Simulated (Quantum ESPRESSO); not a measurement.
# ZnS (4H polytype, cell built by hand): band edges, effective masses and transport, part 3 of 6

Wanted: the gap, valleys, effective masses and constant-relaxation-time transport of ZnS (4H polytype, cell built by hand).

Quantum ESPRESSO 7.5; DFT PBEsol, scalar-relativistic, plane waves, GBRV ultrasoft pseudopotentials.

So far, gap on the ground-state mesh (eV): step 2 (a first look on a coarse mesh) 2.00; step 3 (relaxation) 2.13. The relaxed cell has a = 3.781, c = 12.380 Å (conventional setting).

**4. Ground state**

The self-consistent density of the unstrained cell, on which its band runs build.

The input, scf.in:

```
&control
   calculation = 'scf'
   prefix = 'x'
   outdir = './tmp'
   pseudo_dir = './pseudo'
   tprnfor = .true.
   tstress = .true.
/
&system
   ibrav = 0
   nat = 8
   ntyp = 2
   ecutwfc = 45.0
   ecutrho = 270.0
   occupations = 'fixed'
   nbnd = 54
/
&electrons
   conv_thr = 1.0d-12
   mixing_beta = 0.7
   electron_maxstep = 100
/
ATOMIC_SPECIES
 Zn     65.3800  Zn.upf
 S      32.0600  S.upf
CELL_PARAMETERS angstrom
     3.780562249    0.000000000    0.000000000
    -1.890281124    3.274062948    0.000000000
     0.000000000    0.000000000   12.379784725
ATOMIC_POSITIONS crystal
 Zn     0.666666667   0.333333333   0.000074356
 Zn     0.000000000   0.000000000   0.250146544
 Zn     0.333333333   0.666666667   0.500074356
 Zn     0.000000000   0.000000000   0.750146544
 S      0.666666667   0.333333333   0.187568864
 S      0.000000000   0.000000000   0.437210236
 S      0.333333333   0.666666667   0.687568864
 S      0.000000000   0.000000000   0.937210236
K_POINTS automatic
 9 9 2 0 0 0
```

Launch:

```sh
> OMP_NUM_THREADS=1 mpirun -n 4 pw.x -nk 4 -in scf.in > scf.out
```

Log:

```text
[banner, memory and clock lines left out]
Program PWSCF v.7.5

     Message from routine setup:
     using ibrav=0 with symmetry is DISCOURAGED, use correct ibrav instead

     G-vector sticks info

     bravais-lattice index     =            0
     lattice parameter (alat)  =       7.1442  a.u.
     unit-cell volume          =    1034.0776 (a.u.)^3
     number of atoms/cell      =            8
     number of atomic types    =            2
     number of electrons       =       104.00
     number of Kohn-Sham states=           54
     kinetic-energy cutoff     =      45.0000  Ry
     charge density cutoff     =     270.0000  Ry
     scf convergence threshold =      1.0E-12
     mixing beta               =       0.7000
     number of iterations used =            8  plain     mixing
     Exchange-correlation= SLA  PW   PSX  PSC
                           (   1   4  10   8   0   0   0)

     celldm(1)=   7.144227  celldm(2)=   0.000000  celldm(3)=   0.000000
     celldm(4)=   0.000000  celldm(5)=   0.000000  celldm(6)=   0.000000

     crystal axes: (cart. coord. in units of alat)
               a(1) = (   1.000000   0.000000   0.000000 )
               a(2) = (  -0.500000   0.866025   0.000000 )
               a(3) = (   0.000000   0.000000   3.274588 )

     reciprocal axes: (cart. coord. in units 2 pi/alat)
               b(1) = (  1.000000  0.577350 -0.000000 )
               b(2) = (  0.000000  1.154701  0.000000 )
               b(3) = (  0.000000 -0.000000  0.305382 )

     PseudoPot. # 1 for Zn read from file:
     ./pseudo/Zn.upf
     Pseudo is Ultrasoft, Zval = 20.0
     Using radial grid of  943 points,  6 beta functions with:
                l(1) =   0
                l(2) =   0
                l(3) =   1
                l(4) =   1
                l(5) =   2
                l(6) =   2
     Q(r) pseudized with  8 coefficients,  rinner =    1.100   1.100   1.100
                                                       1.100   1.100

     PseudoPot. # 2 for S  read from file:
     ./pseudo/S.upf
     Pseudo is Ultrasoft + core correction, Zval =  6.0
     Using radial grid of  907 points,  6 beta functions with:
                l(1) =   0
                l(2) =   0
                l(3) =   1
                l(4) =   1
                l(5) =   2
                l(6) =   2
     Q(r) pseudized with  8 coefficients,  rinner =    1.300   1.300   1.300
                                                       1.300   1.300

     atomic species   valence    mass     pseudopotential
     Zn               20.00    65.38000     Zn( 1.00)
     S                 6.00    32.06000     S ( 1.00)

     12 Sym. Ops. (no inversion) found ( 6 have fractional translation)

   Cartesian axes

     site n.     atom                  positions (alat units)
         1        Zn     tau(   1) = (   0.5000000   0.2886751   0.0002435  )
         2        Zn     tau(   2) = (   0.0000000   0.0000000   0.8191269  )
         3        Zn     tau(   3) = (  -0.0000000   0.5773503   1.6375376  )
         4        Zn     tau(   4) = (   0.0000000   0.0000000   2.4564211  )
         5        S      tau(   5) = (   0.5000000   0.2886751   0.6142108  )
         6        S      tau(   6) = (   0.0000000   0.0000000   1.4316835  )
         7        S      tau(   7) = (  -0.0000000   0.5773503   2.2515049  )
         8        S      tau(   8) = (   0.0000000   0.0000000   3.0689776  )

     number of k points=    24
                       cart. coord. in units 2pi/alat
        k(    1) = (   0.0000000   0.0000000   0.0000000), wk =   0.0123457
        k(    2) = (   0.0000000   0.0000000  -0.1526910), wk =   0.0123457
        k(    3) = (   0.0000000   0.1283001   0.0000000), wk =   0.0740741
        k(    4) = (   0.0000000   0.1283001  -0.1526910), wk =   0.0740741
        k(    5) = (   0.0000000   0.2566001   0.0000000), wk =   0.0740741
        k(    6) = (   0.0000000   0.2566001  -0.1526910), wk =   0.0740741
        k(    7) = (   0.0000000   0.3849002   0.0000000), wk =   0.0740741
        k(    8) = (   0.0000000   0.3849002  -0.1526910), wk =   0.0740741
        k(    9) = (   0.0000000   0.5132002   0.0000000), wk =   0.0740741
        k(   10) = (   0.0000000   0.5132002  -0.1526910), wk =   0.0740741
        k(   11) = (   0.1111111   0.1924501   0.0000000), wk =   0.0740741
        k(   12) = (   0.1111111   0.1924501  -0.1526910), wk =   0.0740741
        k(   13) = (   0.1111111   0.3207501   0.0000000), wk =   0.1481481
        k(   14) = (   0.1111111   0.3207501  -0.1526910), wk =   0.1481481
        k(   15) = (   0.1111111   0.4490502   0.0000000), wk =   0.1481481
        k(   16) = (   0.1111111   0.4490502  -0.1526910), wk =   0.1481481
        k(   17) = (   0.1111111   0.5773503   0.0000000), wk =   0.0740741
        k(   18) = (   0.1111111   0.5773503  -0.1526910), wk =   0.0740741
        k(   19) = (   0.2222222   0.3849002   0.0000000), wk =   0.0740741
        k(   20) = (   0.2222222   0.3849002  -0.1526910), wk =   0.0740741
        k(   21) = (   0.2222222   0.5132002   0.0000000), wk =   0.1481481
        k(   22) = (   0.2222222   0.5132002  -0.1526910), wk =   0.1481481
        k(   23) = (   0.3333333   0.5773503   0.0000000), wk =   0.0246914
        k(   24) = (   0.3333333   0.5773503  -0.1526910), wk =   0.0246914

     Dense  grid:    77457 G-vectors     FFT dimensions: (  40,  40, 128)

     Smooth grid:    42147 G-vectors     FFT dimensions: (  32,  32, 100)

     Initial potential from superposition of free atoms

     starting charge     103.9993, renormalised to     104.0000
     Starting wfcs are   68 randomized atomic wfcs

     per-process dynamical memory:    83.1 Mb

     Self-consistent Calculation

     iteration #  1     ecut=    45.00 Ry     beta= 0.70
     Davidson diagonalization with overlap
     ethr =  1.00E-02,  avg # of iterations =  2.7

     Threshold (ethr) on eigenvalues was too large:
     Diagonalizing with lowered threshold

     Davidson diagonalization with overlap
     ethr =  3.76E-04,  avg # of iterations =  2.2

     total energy              =   -1941.31485008 Ry
     estimated scf accuracy    <       0.39436000 Ry

     iteration #  2     ecut=    45.00 Ry     beta= 0.70
     Davidson diagonalization with overlap
     ethr =  3.79E-04,  avg # of iterations =  3.5

     total energy              =   -1941.41110227 Ry
     estimated scf accuracy    <       0.34283803 Ry

     iteration #  3     ecut=    45.00 Ry     beta= 0.70
     Davidson diagonalization with overlap
     ethr =  3.30E-04,  avg # of iterations =  2.0

     total energy              =   -1941.48269743 Ry
[...]
1.5151   4.1065   4.1296   6.1465   6.1465   6.5760   6.5760   6.5886
     6.5886   7.0340   7.0803   7.0803   9.2109  10.4303

          k = 0.0000 0.0000-0.1527 (  5294 PWs)   bands (ev):

  -117.5946-117.5946-117.5866-117.5866 -71.9241 -71.9241 -71.9241 -71.9241
   -71.9228 -71.9228 -71.9162 -71.9162 -71.9156 -71.9156 -71.9156 -71.9156
    -6.1783  -6.1783  -5.4727  -5.4727   0.5729   0.5729   0.6035   0.6035
     0.6035   0.6035   0.6789   0.6789   0.6789   0.6789   0.8078   0.8078
     1.0973   1.0973   1.0973   1.0973   1.1423   1.1423   1.1423   1.1423
     2.5420   2.5420   5.8828   5.8828   6.2694   6.2694   6.2694   6.2694
     6.9258   6.9258   6.9258   6.9258  10.0789  10.0789

          k = 0.0000 0.1283 0.0000 (  5283 PWs)   bands (ev):

  -117.5946-117.5946-117.5866-117.5866 -71.9241 -71.9241 -71.9241 -71.9240
   -71.9228 -71.9228 -71.9162 -71.9161 -71.9156 -71.9156 -71.9156 -71.9156
    -6.2151  -5.7807  -5.7696  -5.2489   0.5723   0.5824   0.5948   0.6004
     0.6059   0.6515   0.6612   0.6749   0.6760   0.7003   0.7190   1.0760
     1.0846   1.0865   1.1083   1.1096   1.1320   1.1348   1.1565   1.3574
     1.6421   4.0815   4.1045   5.4929   5.9374   6.0115   6.0472   6.3468
     6.4146   6.4215   6.9209   6.9711   9.8938  10.9901

          k = 0.0000 0.1283-0.1527 (  5296 PWs)   bands (ev):

  -117.5946-117.5946-117.5866-117.5866 -71.9241 -71.9241 -71.9241 -71.9241
   -71.9228 -71.9228 -71.9162 -71.9162 -71.9156 -71.9156 -71.9156 -71.9156
[...]
6.5670   6.5670   6.7990   6.7990  10.5488  10.5488

          k = 0.0000 0.2566 0.0000 (  5287 PWs)   bands (ev):

  -117.5946-117.5946-117.5866-117.5866 -71.9242 -71.9241 -71.9241 -71.9241
[...]
6.0339   6.0398   6.5919   6.6887  10.6734  11.1889

          k = 0.0000 0.2566-0.1527 (  5286 PWs)   bands (ev):

  -117.5946-117.5946-117.5866-117.5866 -71.9241 -71.9241 -71.9241 -71.9241
[...]
6.2340   6.2340   6.4841   6.4841  10.8866  10.8866

          k = 0.0000 0.3849 0.0000 (  5265 PWs)   bands (ev):

  -117.5946-117.5945-117.5866-117.5866 -71.9241 -71.9241 -71.9241 -71.9241
[...]
5.6436   5.6516   6.1513   6.3755  10.5616  10.7570

          k = 0.0000 0.3849-0.1527 (  5286 PWs)   bands (ev):

  -117.5946-117.5946-117.5866-117.5866 -71.9241 -71.9241 -71.9241 -71.9241
[...]
5.9220   5.9220   6.1457   6.1457  10.7068  10.7068

          k = 0.0000 0.5132 0.0000 (  5286 PWs)   bands (ev):

  -117.5946-117.5945-117.5866-117.5866 -71.9242 -71.9242 -71.9241 -71.9241
[...]
5.4065   5.4154   5.9116   6.1781  10.2841  10.3511

          k = 0.0000 0.5132-0.1527 (  5252 PWs)   bands (ev):

  -117.5945-117.5945-117.5866-117.5866 -71.9241 -71.9241 -71.9241 -71.9241
[...]
5.5487   5.5487   5.9356   5.9356  10.6285  10.6285

          k = 0.1111 0.1925 0.0000 (  5283 PWs)   bands (ev):

  -117.5946-117.5946-117.5866-117.5866 -71.9241 -71.9241 -71.9241 -71.9241
[...]
5.9826   6.1862   6.6199   6.7341  10.6462  11.6109

          k = 0.1111 0.1925-0.1527 (  5284 PWs)   bands (ev):

  -117.5946-117.5946-117.5866-117.5866 -71.9241 -71.9241 -71.9241 -71.9241
[...]
6.2693   6.2693   6.5202   6.5202  11.0031  11.0031

          k = 0.1111 0.3208 0.0000 (  5276 PWs)   bands (ev):

  -117.5946-117.5946-117.5866-117.5866 -71.9241 -71.9241 -71.9241 -71.9241
[...]
5.4620   5.6465   6.1723   6.3614  11.1524  11.4136

          k = 0.1111 0.3208-0.1527 (  5284 PWs)   bands (ev):

  -117.5946-117.5946-117.5866-117.5866 -71.9241 -71.9241 -71.9241 -71.9241
[...]
5.8213   5.8213   6.2503   6.2503  11.1435  11.1435

          k = 0.1111 0.4491 0.0000 (  5252 PWs)   bands (ev):

  -117.5945-117.5945-117.5866-117.5866 -71.9242 -71.9241 -71.9241 -71.9241
[...]
5.2921   5.4887   5.8470   5.9388  10.8004  10.8831

          k = 0.1111 0.4491-0.1527 (  5254 PWs)   bands (ev):

  -117.5945-117.5945-117.5866-117.5866 -71.9241 -71.9241 -71.9241 -71.9241
[...]
5.4327   5.4327   5.9469   5.9469  11.0870  11.0870

          k = 0.1111 0.5774 0.0000 (  5266 PWs)   bands (ev):

  -117.5945-117.5945-117.5866-117.5866 -71.9242 -71.9242 -71.9241 -71.9241
[...]
k = 0.1111 0.5774-0.1527 (  5272 PWs)   bands (ev):

  -117.5945-117.5945-117.5866-117.5866 -71.9242 -71.9242 -71.9241 -71.9241
[...]
k = 0.2222 0.3849 0.0000 (  5268 PWs)   bands (ev):

  -117.5946-117.5945-117.5866-117.5866 -71.9241 -71.9241 -71.9241 -71.9241
[...]
k = 0.2222 0.3849-0.1527 (  5256 PWs)   bands (ev):

  -117.5945-117.5945-117.5866-117.5866 -71.9241 -71.9241 -71.9241 -71.9241
[...]
5.1259   5.1259   5.9968   5.9968  11.5192  11.5192

          k = 0.2222 0.5132 0.0000 (  5265 PWs)   bands (ev):

  -117.5945-117.5945-117.5866-117.5866 -71.9242 -71.9242 -71.9241 -71.9241
[...]
4.9915   5.1933   5.5585   5.6045  11.1404  11.4610

          k = 0.2222 0.5132-0.1527 (  5252 PWs)   bands (ev):

  -117.5945-117.5945-117.5866-117.5866 -71.9241 -71.9241 -71.9241 -71.9241
[...]
4.9085   4.9085   5.6599   5.6599  11.4088  11.4089

          k = 0.3333 0.5774 0.0000 (  5250 PWs)   bands (ev):

  -117.5945-117.5945-117.5866-117.5866 -71.9241 -71.9241 -71.9241 -71.9241
[...]
0.7600   0.8231   0.8612   0.8612   0.9886   1.0245   1.0412   1.0412
     1.0811   1.0811   1.1320   1.1320   1.3458   1.4173   1.4173   1.4687
     2.1633   2.2382   2.2382   2.6289   3.4079   3.4079   4.4473   4.4473
     4.6301   5.2026   5.2026   5.6629  11.5185  11.8657

          k = 0.3333 0.5774-0.1527 (  5244 PWs)   bands (ev):

  -117.5945-117.5945-117.5866-117.5866 -71.9241 -71.9241 -71.9241 -71.9241
   -71.9227 -71.9227 -71.9161 -71.9161 -71.9157 -71.9157 -71.9156 -71.9156
    -5.0503  -5.0503  -5.0346  -5.0346   0.6491   0.6491   0.7707   0.7707
     0.7931   0.7931   0.8441   0.8441   1.0022   1.0022   1.0455   1.0455
     1.0807   1.0807   1.1171   1.1171   1.4064   1.4064   1.4315   1.4315
     2.2048   2.2048   2.3666   2.3666   3.5728   3.5728   4.1698   4.1698
     5.1557   5.1557   5.3651   5.3651  11.2750  11.2750

     highest occupied, lowest unoccupied level (ev):     7.0803    9.2109

!    total energy              =   -1941.48593805 Ry
     estimated scf accuracy    <          5.0E-14 Ry

     The total energy is the sum of the following terms:
     one-electron contribution =   -1804.55055954 Ry
     hartree contribution      =     930.16164772 Ry
     xc contribution           =    -200.61903017 Ry
     ewald contribution        =    -866.47799606 Ry

     convergence has been achieved in  15 iterations

     Forces acting on atoms (cartesian axes, Ry/au):

     atom    1 type  1   force =     0.00000000    0.00000000   -0.00000859
     atom    2 type  1   force =     0.00000000    0.00000000    0.00000274
     atom    3 type  1   force =     0.00000000    0.00000000   -0.00000859
     atom    4 type  1   force =     0.00000000    0.00000000    0.00000274
     atom    5 type  2   force =     0.00000000    0.00000000   -0.00000961
     atom    6 type  2   force =     0.00000000    0.00000000    0.00001546
     atom    7 type  2   force =     0.00000000   -0.00000000   -0.00000961
     atom    8 type  2   force =     0.00000000    0.00000000    0.00001546

     Total force =     0.000029     Total SCF correction =     0.000000

     Computing stress (Cartesian axis) and pressure

          total   stress  (Ry/bohr**3)                   (kbar)     P=        0.42
   0.00000296  -0.00000000   0.00000000            0.44       -0.00        0.00
  -0.00000000   0.00000296   0.00000000           -0.00        0.44        0.00
   0.00000000   0.00000000   0.00000274            0.00        0.00        0.40

     XML data file, charge density, pseudopotentials, collected wavefunctions
```

Run time: 56 s. Hardware: 4 MPI ranks of Arm Neoverse V2, shared host; peak memory 0.2 GiB; 3.7 min of CPU time.

Numbers from this step:

| Quantity | Value |
| --- | --- |
| free energy | -26415.2619 eV |
| pressure | 0.04267 GPa |

At this level the gap is 2.13 eV on the k-mesh of the self-consistent run, which can miss the band edges.

(Part 3 of 6 ends here.)

[Launcher and loader lines and one remark on files are left out of these logs.]

[Logs are printed without paths, hosts, clocks, repeated set-up lines and the standing remarks that a program may print on its own settings, such as how far it seeks lower states.]

[Hosts, paths, dates, database ids (printed as entryN), source tags and the programs' standing remarks are cut or masked in the printed files.]
